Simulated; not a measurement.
## Collinear magnetic orders of 1 ML Ni on Cu(111), fcc site, 1 substrate layers

Wanted: the moments of 1 ML Ni on Cu(111), fcc site, 1 substrate layers and the energy of each order that was tried.

Main program and level: unnamed code; PBE; plane-wave spin-polarised DFT, collinear, PAW, self-consistent single point; PAW set soft_1.

### Step 1. The starting structure

The cell holds 2 atoms: 1 Cu and 1 Ni. Cell: a = 2.556 Å, b = 2.556 Å, c = 16.040 Å, α = 90.0°, β = 90.0°, γ = 120.0°. pseudomorphic film on the measured substrate lattice, hard-sphere layer spacings, unrelaxed, 14 A of vacuum. Vacuum lies along c.

### Step 2. Run 1 (ferro +)

The first start has every moment pointing the same way.

File input.yaml:

```yaml
crystal:
  lattice:
    - [2.556191, 0.0, 0.0]
    - [-1.278096, 2.213726, 0.0]
    - [0.0, 0.0, 16.040286]
  atoms:
    - { symbol: Cu, position: [0.0, 0.0, 0.436401] }
    - { symbol: Ni, position: [0.666667, 0.333333, 0.563599], spin: 1.0 }
magnetization:
  spin_polarized: true
kpoints:
  mp_grid: { grid: [16, 16, 1] }
hamiltonian:
  xc: pbe
  pseudopotentials: { kind: paw, paw: { folder: soft_1 } }
scf:
  occupations: { method: fermi_dirac, width: 0.05 }
  lower_state_search: "off"
checkpoint:
  write: ground.run
  compress: false
  write_wavefunctions: false
  write_every: 100000
```

Command:

```bash
> dft run input.yaml --threads 4 --pin off --max-ram 8192MiB --backend cpu --events-out ev --progress --plain --runs-dir out
```

Numbers of over 12 decimals in the logs are rounded to 6 here.

The program printed:

```text
Warning: the atoms were moved onto the symmetric positions of the space group found under crystal.symmetry.tolerance 1.0e-5 (fractional; no operation is sought that the atoms, as they stand in a round, miss by more than twice it, and no atom is moved by as much as it), and the run uses the moved positions. Before a round's move an operation carried an atom to 1.28e-6 Å from where it should land, the largest such dist [...]
Engine: dft, x86_64-unknown-linux-gnu
Pseudopotentials: kind: paw
Pseudopotential: Cu, paw, valence charge 19, recommended cutoff 420 eV (normal), soft_1/Cu.paw
Pseudopotential: Ni, paw, valence charge 18, recommended cutoff 420 eV (normal), soft_1/Ni.paw
Functional definition: PBE
  parameter kappa = 0.804
  parameter beta = 0.066725
  exchange = pbe_x(kappa = kappa, mu = beta*pi^2/3)
  correlation = pbe_c(beta = beta)
Crystal: 2 atoms, lattice volume = 90.767 Å³
Basis set: ecut = 420 eV, 1787 PW (Γ)
Bands: 23, of which v1, the nominal top of the filled ones, is band 19 counted from 1 (18 counted from 0)
Symmetry: 6 space group operations
Space group: P3m1 (ITA 156), of the structure as read, at distance tolerance 4.5e-5 Å
Magnetic group: BNS 156.49 (UNI 1279), of the structure as read, at distance tolerance 4.5e-5 Å
k-points: 30 of 256 (time reversal used)
Non-local potential: Cu, projectors of the file, l = 0: 3, l = 1: 2, l = 2: 3, l = 3: 1
Non-local potential: Ni, projectors of the file, l = 0: 3, l = 1: 2, l = 2: 3, l = 3: 1
PAW form: soft (Blöchl's): semilocal exchange-correlation on the pseudo side does not see the compensation charge
PAW one-centre angular grid: Cu, 590 points (default); XC on 64 Gauss nodes
PAW one-centre angular grid: Ni, 590 points (default); XC on 64 Gauss nodes
Initial density: superposition of atomic densities (neutral atoms: chi_scale 0, normalization atom)
Starting moments: Σ|m| = 1 μB on 1 of 2 sites
Initial wavefunctions: pseudopotential atomic-orbital guess
Functional: x = pbe(κ = 0.804, μ = 0.219515), c = pbe(β = 0.066725)
SCF iter   1: F=—  HF=-12469.088659 eV  |F-HF|=—  |Δ(HF+E_count)|=         —  Δρ=1.78e-1 (↑1.32e-1 ↓1.78e-1)  dr2=1.04e2  dr2_m=1.67e0  M=0.075 μB ∫|m|=0.101 μB  β_m=0.30  ethr=3.10e-3  ⟨swp⟩=7.2  Hψ=6904  notcnv=0
preconditioner: auto → LDOS  [metal: Δε(μ)=0.010 eV  Ē_g=7.729 eV  σ=0.050 eV  W_gap=0.05  n_scr=10 (ndim 8)  ℏωp=17.9 eV  f_vac=0.653  D(μ)=3.82/eV (n_scr^D=14)]
spin=Collinear: LDOS preconditioning applied to the charge; magnetization (m = ρ↑ − ρ↓) channel mixes plain (no charge-response kernel on spin).
SCF iter   2: F=—  HF=-12464.413364 eV  |F-HF|=—  |Δ(HF+E_count)|=    4.68e0  Δρ=3.73e-2 (↑3.73e-2 ↓3.71e-2)  dr2=1.04e1  dr2_m=1.27e-1  M=0.401 μB ∫|m|=0.467 μB  β_m=0.30  ethr=3.10e-3  ⟨swp⟩=3.2  Hψ=3414  notcnv=0  defer=6
SCF iter   3: F=—  HF=-12463.804768 eV  |F-HF|=—  |Δ(HF+E_count)|=   6.09e-1  Δρ=3.22e-2 (↑2.27e-2 ↓3.22e-2)  dr2=3.94e0  dr2_m=8.96e-2  M=0.324 μB ∫|m|=0.432 μB  β_m=0.30  ethr=3.10e-3  ⟨swp⟩=2.1  Hψ=2682  notcnv=0  defer=12
SCF iter   4: F=—  HF=-12463.680519 eV  |F-HF|=—  |Δ(HF+E_count)|=   1.24e-1  Δρ=1.31e-2 (↑1.31e-2 ↓1.28e-2)  dr2=4.67e-1  dr2_m=1.26e-3  M=0.452 μB ∫|m|=0.546 μB  β_m=1.00  ethr=3.10e-3  ⟨swp⟩=2.1  Hψ=1742  notcnv=0  defer=12
SCF iter   5: F=—  HF=-12463.654930 eV  |F-HF|=—  |Δ(HF+E_count)|=   2.56e-2  Δρ=4.43e-3 (↑4.43e-3 ↓4.04e-3)  dr2=4.67e-2  dr2_m=2.67e-4  M=0.427 μB ∫|m|=0.544 μB  β_m=0.30  ethr=1.26e-3  ⟨swp⟩=2.3  Hψ=2134  notcnv=0  defer=10
SCF iter   6: F=—  HF=-12463.677722 eV  |F-HF|=—  |Δ(HF+E_count)|=   2.28e-2  Δρ=2.44e-3 (↑2.22e-3 ↓2.44e-3)  dr2=6.08e-3  dr2_m=1.02e-3  M=0.413 μB ∫|m|=0.531 μB  β_m=0.30  ethr=1.26e-4  ⟨swp⟩=3.0  Hψ=2155  notcnv=0  defer=10
Mixer restart at iter 6: flushing history
spin-set hold released at iteration 6 (site moments contracting): the magnetisation degrees of freedom join the quasi-Newton model from the next iteration; the mixer history was flushed
SCF iter   7: F=—  HF=-12463.684442 eV  |F-HF|=—  |Δ(HF+E_count)|=   6.72e-3  Δρ=1.92e-3 (↑1.92e-3 ↓1.48e-3)  dr2=4.91e-3  dr2_m=6.24e-4  M=0.413 μB ∫|m|=0.530 μB  β_m=0.59  ethr=1.64e-5  ⟨swp⟩=2.4  Hψ=2242  notcnv=0  defer=10
SCF iter   8: F=—  HF=-12463.692985 eV  |F-HF|=—  |Δ(HF+E_count)|=   8.54e-3  Δρ=1.85e-3 (↑9.55e-4 ↓1.85e-3)  dr2=1.89e-3  dr2_m=7.44e-4  M=0.400 μB ∫|m|=0.517 μB  β_m=0.63  ethr=1.33e-5  ⟨swp⟩=2.8  Hψ=2340  notcnv=0  defer=10
SCF iter   9: F=—  HF=-12463.694710 eV  |F-HF|=—  |Δ(HF+E_count)|=   1.73e-3  Δρ=6.45e-4 (↑6.22e-4 ↓6.45e-4)  dr2=1.97e-4  dr2_m=3.09e-4  M=0.394 μB ∫|m|=0.509 μB  β_m=0.82  ethr=5.10e-6  ⟨swp⟩=3.2  Hψ=2661  notcnv=0  defer=10
SCF iter  10: F=—  HF=-12463.694909 eV  |F-HF|=—  |Δ(HF+E_count)|=   1.99e-4  Δρ=8.24e-4 (↑4.53e-4 ↓8.24e-4)  dr2=7.37e-4  dr2_m=1.34e-4  M=0.390 μB ∫|m|=0.503 μB  β_m=0.84  ethr=5.33e-7  ⟨swp⟩=2.6  Hψ=2733  notcnv=0  defer=10
SCF iter  11: F=—  HF=-12463.694832 eV  |F-HF|=—  |Δ(HF+E_count)|=   7.71e-5  Δρ=5.83e-4 (↑2.45e-4 ↓5.83e-4)  dr2=3.73e-4  dr2_m=3.00e-5  M=0.385 μB ∫|m|=0.495 μB  β_m=0.77  ethr=5.33e-7  ⟨swp⟩=2.0  Hψ=2634  notcnv=0  defer=10
SCF iter  12: F=—  HF=-12463.694815 eV  |F-HF|=—  |Δ(HF+E_count)|=   1.71e-5  Δρ=1.90e-4 (↑1.90e-4 ↓1.61e-4)  dr2=9.25e-5  dr2_m=6.95e-6  M=0.385 μB ∫|m|=0.495 μB  β_m=0.66  ethr=5.33e-7  ⟨swp⟩=2.1  Hψ=2198  notcnv=0  defer=10
SCF iter  13: F=—  HF=-12463.694808 eV  |F-HF|=—  |Δ(HF+E_count)|=   6.89e-6  Δρ=3.34e-5 (↑1.48e-5 ↓3.34e-5)  dr2=2.30e-6  dr2_m=2.20e-7  M=0.385 μB ∫|m|=0.493 μB  β_m=0.68  ethr=2.50e-7  ⟨swp⟩=2.0  Hψ=2026  notcnv=0  defer=10
SCF iter  14: F=—  HF=-12463.694810 eV  |F-HF|=—  |Δ(HF+E_count)|=   2.43e-6  Δρ=1.35e-5 (↑9.71e-6 ↓1.35e-5)  dr2=2.47e-7  dr2_m=3.84e-8  M=0.385 μB ∫|m|=0.493 μB  β_m=0.83  ethr=6.22e-9  ⟨swp⟩=2.0  Hψ=1879  notcnv=0  defer=10
iter 15 did not close the SCF: its close was put off for a magnetic moment that had not settled (scf_convergence_deferred on its scf_iter line)
SCF iter  15: F=-12463.694811 eV  HF=-12463.694811 eV  |F-HF|=4.76e-9  |Δ(HF+E_count)|=   1.01e-6  Δρ=5.81e-6 (↑1.42e-6 ↓5.81e-6)  dr2=1.10e-8  dr2_m=7.03e-9  M=0.385 μB ∫|m|=0.493 μB  β_m=0.82  ethr=2.70e-10  ⟨swp⟩=2.9  Hψ=3025  notcnv=0
SCF iter  16: F=-12463.694811 eV  HF=-12463.694811 eV  |F-HF|=1.25e-8  |Δ(HF+E_count)|=  6.58e-10  Δρ=4.03e-6 (↑4.03e-6 ↓3.52e-6)  dr2=2.90e-8  dr2_m=3.12e-10  M=0.385 μB ∫|m|=0.493 μB  ethr=2.96e-11  ⟨swp⟩=1.4  Hψ=4297  notcnv=0
SCF 1 converged in 16 iterations: F = -12463.694811 eV  dr2 = 2.90e-8
  greatest PAW one-centre occupation: 1.001 electrons in one spin orbital (limit 2), on the Ni atom at site 1 (counted from 0), in its partial waves of l = 1
SCF converged after 16 iterations
Magnetization: 0.3851 μB (18.6925 up, 18.3075 down)
Absolute magnetization: 0.4976 μB (∫|ρ↑−ρ↓|, with the PAW one-centre terms)
Spin contamination: 0.0137 ħ² per cell (⟨S²⟩ above its minimum at these occupations)
Per-site moments (μB) at R_I (Å): [(-0.00834417, 1.038716), (0.431765, 1.038716)]
Free energy (F): -12463.694811 eV
Harris-Foulkes:  -12463.694811 eV  (|F-HF|=1.25e-8)
Internal energy: -12463.675756 eV  (E = F + TS)
E sigma→0 (E₀):  -12463.685284 eV
Entropy (-TS):   -0.019056 eV (-9.528 meV/atom)
Fermi energy:    0.556902 eV
--- Per-component energies (eV) ---
  E_band       = -1245.175261
  E_kinetic    = 598.284299
  E_local      = -42075.506885  (includes V_loc(G=0)·N_el)
  E_nonlocal   = 777.818763
  E_hartree    = 20517.284648
  E_xc         = -178.676348
  E_vxc        = -230.312510  (∫ρ·V_xc dr)
  E_paw        = -3476.925033  (= ΣΔE_a)
  E_vpaw       = -1350.046066  (= ΣTr[D̂ρ^β])
  E_aug_tail   = 0.001788  (compensation charges beyond the density's cutoff)
  E_ewald      = 11374.043013
  E_smearing   = -0.019056  (= −TS)
  E_closure    = -0.000000  (closes the sum)
  Σ components = -12463.694811   (vs F -12463.694811, Δ=0.00e0)
```

Elapsed: 4.5 s, on 4 threads of Intel Xeon Platinum 8488C (Sapphire Rapids), shared host; peak memory 0.44 GiB; 13 s of CPU time.

Site moment by atom:

| atom | site moment (μB) |
| --- | --- |
| Cu1 | -0.008 |
| Ni2 | 0.432 |

The run ends ferromagnetic, with moments up to 0.432 μB.

### Step 3. Run 2 (antiferro q=(0,1/2,0) +−)

Wavevectors q are in fractions of the reciprocal vectors of the first cell as typed.

Opposed moments come next; the k mesh has the same density, so that energies compare.

This order needs a doubled cell of 4 atoms.

input.yaml, the sections that differ from step 2:

```yaml
crystal:
  lattice:
    - [2.556191, 0.0, 0.0]
    - [-2.556192, 4.427452, 0.0]
    - [0.0, 0.0, 16.040286]
  atoms:
    - { symbol: Cu, position: [0.0, 0.0, 0.436401] }
    - { symbol: Cu, position: [0.0, 0.5, 0.436401] }
    - { symbol: Ni, position: [0.666667, 0.1666665, 0.563599], spin: 1.0 }
    - { symbol: Ni, position: [0.666667, 0.6666665, 0.563599], spin: -1.0 }
kpoints:
  mp_grid: { grid: [16, 8, 1] }
# magnetization, hamiltonian, scf, checkpoint: as in step 2
```

The program printed:

```text
[...]
Crystal: 4 atoms, lattice volume = 181.535 Å³
Basis set: ecut = 420 eV, 3571 PW (Γ)
Bands: 46, of which v1, the nominal top of the filled ones, is band 37 counted from 1 (36 counted from 0)
Symmetry: 2 space group operations
[...]
k-points: 41 of 128 (time reversal used)
[...]
Starting moments: Σ|m| = 2 μB on 2 of 4 sites
Starting magnetic order: antiferromagnet; a translation exchanges its spin sublattices: spin-degenerate at every k-point
[...]
SCF iter   1: F=—  HF=-24938.185532 eV  |F-HF|=—  |Δ(HF+E_count)|=         —  Δρ=1.55e-1 (↑1.55e-1 ↓1.55e-1)  dr2=2.03e2  dr2_m=3.27e0  M=0.000 μB ∫|m|=0.206 μB  β_m=0.30  ethr=3.10e-3  ⟨swp⟩=9.5  Hψ=9023  notcnv=0  defer=14
[...]
SCF iter  22: F=-24927.369597 eV  HF=-24927.369597 eV  |F-HF|=2.75e-9  |Δ(HF+E_count)|=  8.73e-10  Δρ=6.65e-7 (↑6.60e-7 ↓6.65e-7)  dr2=2.93e-9  dr2_m=6.79e-11  M=0.000 μB ∫|m|=0.000 μB  ethr=1.55e-11  ⟨swp⟩=1.0  Hψ=4167  notcnv=0
WARN: the starting moments were not kept: the SCF closed with an absolute magnetisation of 1.8e-4 μB, where they sum to 2 μB in size (2 sites). That is at most 0.1 of that sum. Measured as dr2_m measures the in/out step, that magnetisation stands 3.7e-8 eV from none, at or under the dr2_threshold of 1.0e-7 eV: it is no larger than a step whose dr2_m would equal this threshold. The system may hold no moment; this SCF  [...]
SCF 1 converged in 22 iterations: F = -24927.369597 eV  dr2 = 2.93e-9
[...]
SCF converged after 22 iterations
Magnetization: 0.0000 μB (37.0000 up, 37.0000 down)
Absolute magnetization: 0.0002 μB (∫|ρ↑−ρ↓|, with the PAW one-centre terms)
[...]
Per-site moments (μB) at R_I (Å): [(-3.0986112020678457e-6, 1.038716), (3.0986112020678453e-6, 1.038716), (-8.148751250811517e-5, 1.038716), (8.148751250811516e-5, 1.038716)]
Free energy (F): -24927.369597 eV
[...]
Internal energy: -24927.321896 eV  (E = F + TS)
E sigma→0 (E₀):  -24927.345747 eV
Entropy (-TS):   -0.047701 eV (-11.925 meV/atom)
Fermi energy:    0.543326 eV
[...]
```

It took 11 s on 4 threads; peak memory 0.76 GiB; 41 s of CPU time.

Site moment by atom:

| atom | site moment (μB) |
| --- | --- |
| Cu1 | 0.0000 |
| Cu2 | 0.0000 |
| Ni3 | -0.0001 |
| Ni4 | 0.0001 |

The run ends non-magnetic by the rule used here (no moment over 0.15 μB; the largest is 0.000), 5.01 meV an atom above the first run in free energy.

### Step 4. The states side by side

Lowest of the starts tried; no proof of the ground state; «order kept» is no where a typed moment turned over or fell under 0.15 μB. Ranking, by row:

| typed order | final state | order kept | energy over the lowest (meV an atom) | energy (meV a magnetic atom) | largest moment (μB) | net moment (μB a cell) | atoms |
| --- | --- | --- | --- | --- | --- | --- | --- |
| ferro + | ferromagnetic | yes | 0 | 0 | 0.432 | 0.385 | 2 |
| antiferro q=(0,1/2,0) +- | non-magnetic | no | 5.006 | 10.01 | 0 | 0 | 4 |

### Step 5. Results

| Property | Result |
| --- | --- |
| lowest state found | ferromagnetic (typed ferro +) |
| largest site moment in that state | 0.432 μB |
| net moment a cell in that state | 0.39 μB |
| next state | non-magnetic, 10.0 meV a magnetic atom higher |

**Reading.** Of the runs that finished, the ferromagnetic state from the start «ferro +» lies lowest, with moments up to 0.432 μB, 10 meV a magnetic atom below the next, a non-magnetic state. That difference is the free energy gained by forming the moments at this smearing; at zero width it is larger. 1 of 2 starts lost or turned typed moments, so their energies belong to the state reached, not the one typed. These are free energies at a smearing of 0.05 eV; extrapolated to zero width the step to the next state is 12.4 meV a magnetic atom.

Caveats: Only free energies at a smearing of 0.05 eV are compared; with states at the Fermi level the differences shift at zero width. Only 2 distinct collinear end states were compared; further patterns, canted and longer-period orders are not in the ranking. The program's own search for lower states was off in the run that this rests on.

[Logs and program files are shortened in this print: banners, set-up blocks, solver, clock and traceback lines can be left out without a mark of their own.]

[Logs are printed without paths, hosts, clocks, repeated set-up lines and the standing remarks that a program may print on its own settings, such as how far it seeks lower states.]

[Hosts, paths, dates, database ids (printed as entryN), source tags and the programs' standing remarks are cut or masked in the printed files.]

[Where a cell is said to come from a database of computed structures, the database is the Materials Project.]
